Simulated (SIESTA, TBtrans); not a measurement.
# 21 atomic layers of ZnS(001), S-terminated, between Pt(100) leads (relaxed at zero bias, lead layers held): electron transport, part 2 of 2

Aim: how much does the transmission of 21 atomic layers of ZnS(001), S-terminated, between Pt(100) leads (relaxed at zero bias, lead layers held) hang on the level of theory, and what does each level cost? The current runs along the third cell vector; the first and last atoms are layers of the leads.

SIESTA 5.4.2 and TBtrans 5.4.2; PBE, numerical atomic orbitals (DZP), PseudoDojo norm-conserving files converted to PSML; other levels are named step by step (the session's first sound run).

So far, conductance (G₀): step 5 (T(E) at 0 V, case PBE, DZP, periodic) 7.7e-5. Also open channels of the lead: step 5 4.06.

## Step 6: The junction at zero bias, case basis SZP

This step: PBE, numerical atomic orbitals (SZP), PseudoDojo norm-conserving files converted to PSML; periodic run of the junction (SIESTA 5.4.2).

Changed here: basis SZP. A smaller basis is cheaper as a rule and a larger one more complete; the conductance shows what that is worth. The electrode was run again at this level first.

DEV.fdf reads:

```
SystemLabel DEV
NumberOfAtoms 47
NumberOfSpecies 3
%block ChemicalSpeciesLabel
  1 78 Pt
  2 16 S
  3 30 Zn
%endblock ChemicalSpeciesLabel
LatticeConstant 1.0 Ang
%block LatticeVectors
  3.970000 0.000000 0.000000
  0.000000 3.970000 0.000000
  0.000000 0.000000 53.336651
%endblock LatticeVectors
AtomicCoordinatesFormat Ang
%block AtomicCoordinatesAndAtomicSpecies
  0.000000 0.000000 0.992500 1
  1.985000 1.985000 0.992500 1
  1.985000 0.000000 2.977500 1
  0.000000 1.985000 2.977500 1
  0.000000 0.000000 4.962500 1
  1.985000 1.985000 4.962500 1
  1.985000 0.000000 6.947500 1
  0.000000 1.985000 6.947500 1
  0.000000 -0.000000 8.957845 1
  1.985000 1.985000 8.872301 1
  1.985000 -0.000000 10.832809 1
  0.000000 1.985000 11.045120 1
  0.000000 -0.000000 12.491001 2
  1.985000 0.000000 13.794962 3
  1.985000 1.985000 15.095497 2
  -0.000000 1.985000 16.409685 3
  0.000000 -0.000000 17.725499 2
  1.985000 -0.000000 19.050102 3
  1.985000 1.985000 20.374061 2
  -0.000000 1.985000 21.700218 3
  -0.000000 0.000000 23.025123 2
  1.985000 0.000000 24.350481 3
  1.985000 1.985000 25.675977 2
  0.000000 1.985000 27.001687 3
  -0.000000 -0.000000 28.327471 2
  1.985000 0.000000 29.652051 3
  1.985000 1.985000 30.977578 2
  0.000000 1.985000 32.300776 3
  -0.000000 0.000000 33.625961 2
  1.985000 -0.000000 34.941681 3
  1.985000 1.985000 36.255627 2
  0.000000 1.985000 37.555201 3
  -0.000000 0.000000 38.861781 2
  1.985000 0.000000 40.309001 1
  0.000000 1.985000 40.521000 1
  0.000000 0.000000 42.399735 1
  1.985000 1.985000 42.486738 1
  1.985000 -0.000000 44.422179 1
  0.000000 1.985000 44.412964 1
  0.000000 0.000000 46.389151 1
  1.985000 1.985000 46.389151 1
  1.985000 0.000000 48.374151 1
  0.000000 1.985000 48.374151 1
  0.000000 0.000000 50.359151 1
  1.985000 1.985000 50.359151 1
  1.985000 0.000000 52.344151 1
  0.000000 1.985000 52.344151 1
%endblock AtomicCoordinatesAndAtomicSpecies
XC.Functional GGA
XC.Authors PBE
PAO.BasisSize SZP
PAO.EnergyShift 0.01 Ry
PAO.SplitNorm 0.15
Mesh.Cutoff 300 Ry
ElectronicTemperature 300 K
Spin non-polarized
MaxSCFIterations 200
SCF.MustConverge true
SCF.DM.Tolerance 0.0001
SCF.H.Tolerance 0.001 eV
SCF.Mixer.Method Pulay
SCF.Mixer.Weight 0.05
SCF.Mixer.History 10
WriteMullikenPop 1
%block kgrid.MonkhorstPack
  6 0 0 0.0
  0 6 0 0.0
  0 0 2 0.0
%endblock kgrid.MonkhorstPack
%block TS.Elecs
  Left
  Right
%endblock TS.Elecs
%block TS.Elec.Left
  HS ELEC.TSHS
  DM-init bulk
  chemical-potential Left
  semi-inf-direction -A3
  electrode-position 1
  bulk true
  Eta 0.0001 eV
  Out-of-core true
  tbt.Out-of-core false
%endblock TS.Elec.Left
%block TS.Elec.Right
  HS ELEC.TSHS
  DM-init bulk
  chemical-potential Right
  semi-inf-direction +A3
  electrode-position end -1
  bulk true
  Eta 0.0001 eV
  Out-of-core true
  tbt.Out-of-core false
%endblock TS.Elec.Right
%block TS.ChemPots
  Left
  Right
%endblock TS.ChemPots
%block TS.ChemPot.Left
  mu V/2
  contour.eq
    begin
      C-Left
      T-Left
    end
%endblock TS.ChemPot.Left
%block TS.Contour.C-Left
  part circle
  from -150.0 eV + V/2 to -10 kT + V/2
  points 40
  method g-legendre
%endblock TS.Contour.C-Left
%block TS.Contour.T-Left
  part tail
  from prev to inf
  points 10
  method g-fermi
%endblock TS.Contour.T-Left
%block TS.ChemPot.Right
  mu -V/2
  contour.eq
    begin
      C-Right
      T-Right
    end
%endblock TS.ChemPot.Right
%block TS.Contour.C-Right
  part circle
  from -150.0 eV - V/2 to -10 kT - V/2
  points 40
  method g-legendre
%endblock TS.Contour.C-Right
%block TS.Contour.T-Right
  part tail
  from prev to inf
  points 10
  method g-fermi
%endblock TS.Contour.T-Right
TS.Elecs.Neglect.Principal true
TS.Contours.Eq.Pole 2.5 eV
%block TS.Contours.nEq
  neq
%endblock TS.Contours.nEq
%block TS.Contour.nEq.neq
  part line
  from -|V|/2 - 5 kT to |V|/2 + 5 kT
  delta 0.02 eV
  method mid-rule
%endblock TS.Contour.nEq.neq
Diag.ParallelOverK true
SaveElectrostaticPotential true
DM.UseSaveDM true
SolutionMethod diagon
TS.HS.Save true
```

Launch:

```bash
> OMP_NUM_THREADS=1 mpirun -n 4 siesta DEV.fdf > szp.scf0.out
```

It took 17 min on 4 MPI ranks of Intel Xeon Platinum 8259CL at 2.50GHz (Skylake/Cascade Lake), shared host; peak memory 1.4 GiB.

This step gave:

```yaml
free_energy: -152525.0706 eV
fermi_energy: -1.698 eV
orbitals: 567
lead_step: -0.01176 eV
```

Counted from each run's Fermi level, the end layer's on-site energies lie 0.012 eV from those of the bulk electrode, a small step on average. The largest force on an atom between the electrode layers is 0.33 eV/Å.

## Step 7: T(E) at 0 V, case basis SZP

This step: PBE, numerical atomic orbitals (SZP), PseudoDojo norm-conserving files converted to PSML; Hamiltonian of the periodic cell between leads' self-energies (TBtrans 5.4.2).

TBT.fdf reads:

```
TS.Voltage 0 eV
TBT.HS DEV.TSHS
%block TBT.k
  8 0 0 0.0
  0 8 0 0.0
  0 0 1 0.0
%endblock TBT.k
%block TBT.Contour.line
  from -1.02 eV to 1.02 eV
  delta 0.04 eV
  method mid-rule
%endblock TBT.Contour.line
TBT.T.Bulk true
TBT.DOS.Gf true
TBT.T.Eig 3
TBT.Elecs.Eta 0.0001 eV
%include DEV.fdf
```

Launch:

```bash
> OMP_NUM_THREADS=1 mpirun -n 4 tbtrans TBT.fdf > szp.tbt0.out
```

Run time: 93 s. Hardware: 4 MPI ranks; peak memory 0.22 GiB.

Numbers from this step:

- transmission at the Fermi level: 6.31e-9
- conductance: 6.52e-9 G₀
- conductance per area: 3203668 S/m²

One spin. Table of transmission by energy, zero at the Fermi level:

```
energy (eV)  transmission
     -1.000        8.7e-8
     -0.920        6.0e-8
     -0.800        3.4e-8
     -0.720        2.5e-8
     -0.600        1.3e-8
     -0.520        1.1e-8
     -0.440        8.1e-9
     -0.320        6.9e-9
     -0.240        5.5e-9
     -0.160        5.3e-9
     -0.040        7.2e-9
      0.000        6.3e-9
      0.040        6.3e-9
      0.160        7.5e-9
      0.240        8.9e-9
      0.320        6.3e-9
      0.440        7.3e-9
      0.520        8.4e-9
      0.600        1.0e-8
      0.720        1.4e-8
      0.800        1.8e-8
      0.920        2.6e-8
      1.000        3.5e-8
```

The conductance is 6.5e-9 G0, 8.4e-5 times that of the case PBE, DZP, periodic. The largest eigenchannels at the Fermi level pass 5.9e-9 and 3.9e-10 (means over the transverse mesh). Per area that is a resistance of 3.1e5 Ω µm².

## Step 8: Levels compared

This step: transmission of one junction over levels of basis, functional and code, with cost (SIESTA post-processed).

The levels are set side by side. They share one geometry, unless a row names other leads, so they differ by the settings that each row names.

Times from shared hosts. Ladder, by row:

| level | program | T at E_F, sum over listed spins | conductance (G0) | r.m.s. of T(E) from the first row | core-minutes, all zero-bias steps |
| --- | --- | --- | --- | --- | --- |
| PBE, DZP, periodic | TBtrans | 7.37e-5 | 7.72e-5 | 0 | 177.5 |
| basis SZP | TBtrans | 6.31e-9 | 6.52e-9 | 0.01306 | 74.98 |

1e-10 stands for smaller values and for energies where a level's lead has no channel. Table of transmission by energy, zero at the Fermi level:

```csv
energy (eV),"PBE, DZP, periodic",basis SZP
-1.000,1.5e-5,8.7e-8
-0.920,1.4e-5,6.0e-8
-0.880,1.4e-5,4.9e-8
-0.800,1.4e-5,3.4e-8
-0.720,1.4e-5,2.5e-8
-0.640,1.4e-5,1.6e-8
-0.600,1.4e-5,1.3e-8
-0.520,1.5e-5,1.1e-8
-0.440,1.7e-5,8.1e-9
-0.360,1.9e-5,7.4e-9
-0.320,2.1e-5,6.9e-9
-0.240,2.6e-5,5.5e-9
-0.160,3.5e-5,5.3e-9
-0.120,4.1e-5,5.6e-9
-0.040,6.0e-5,7.2e-9
0.000,7.4e-5,6.3e-9
0.040,8.9e-5,6.3e-9
0.120,1.7e-4,7.6e-9
0.160,2.4e-4,7.5e-9
0.240,5.9e-4,8.9e-9
0.320,0.00204,6.3e-9
0.360,0.00461,6.8e-9
0.440,0.0155,7.3e-9
0.520,0.00693,8.4e-9
0.600,0.00423,1.0e-8
0.640,0.00392,1.1e-8
0.720,0.00434,1.4e-8
0.800,0.00643,1.8e-8
0.880,0.0125,2.3e-8
0.920,0.0204,2.6e-8
1.000,0.0698,3.5e-8
```

## Step 9: Results

```
conductance, PBE, DZP, periodic                                                      : 7.7e-5 G₀
conductance, basis SZP                                                               : 6.5e-9 G₀
largest force component left on a free atom in the relaxation shown, at its settings : 0.0873 eV/Å
```

**Reading.** The conductance is 7.7e-5 G0 by PBE, DZP, periodic and spans 6.5e-9 (basis SZP) to 7.7e-5 G0 (PBE, DZP, periodic) over the 2 levels of the ladder counted here; side tests aren't counted. So the choice decides the result. In the case PBE, DZP, periodic the junction passes 0.0018 % of what the lead's channels allow, which is tunnelling. Among rungs that give a conductance the cost spans 75 to 178 core-minutes on shared hosts, where costs within about 30 % count as alike and the number of cycles enters too; no other level comes within 10 % of the conductance by PBE, DZP, periodic. In the case basis SZP T(E) doesn't run one way near the Fermi level; it lies from 6.0e-9 to 7.2e-9 within 0.08 eV. The transverse mesh and the energy step were not refined, so the conductance is not shown to be converged. The barrier is strained to the lead's lattice, with one termination and registry; semilocal functionals give it too small a gap. Spin-orbit coupling is left out. Of the session's 8 records, 1 is not shown: repeated electrode runs and relaxations, cycles of the same form as earlier ones, some side tests of settings, or summaries that rest on unsound runs.

[Logs are printed without paths, hosts, clocks, repeated set-up lines and the standing remarks that a program may print on its own settings, such as how far it seeks lower states.]

[Hosts, paths, dates, database ids (printed as entryN), source tags and the programs' standing remarks are cut or masked in the printed files.]
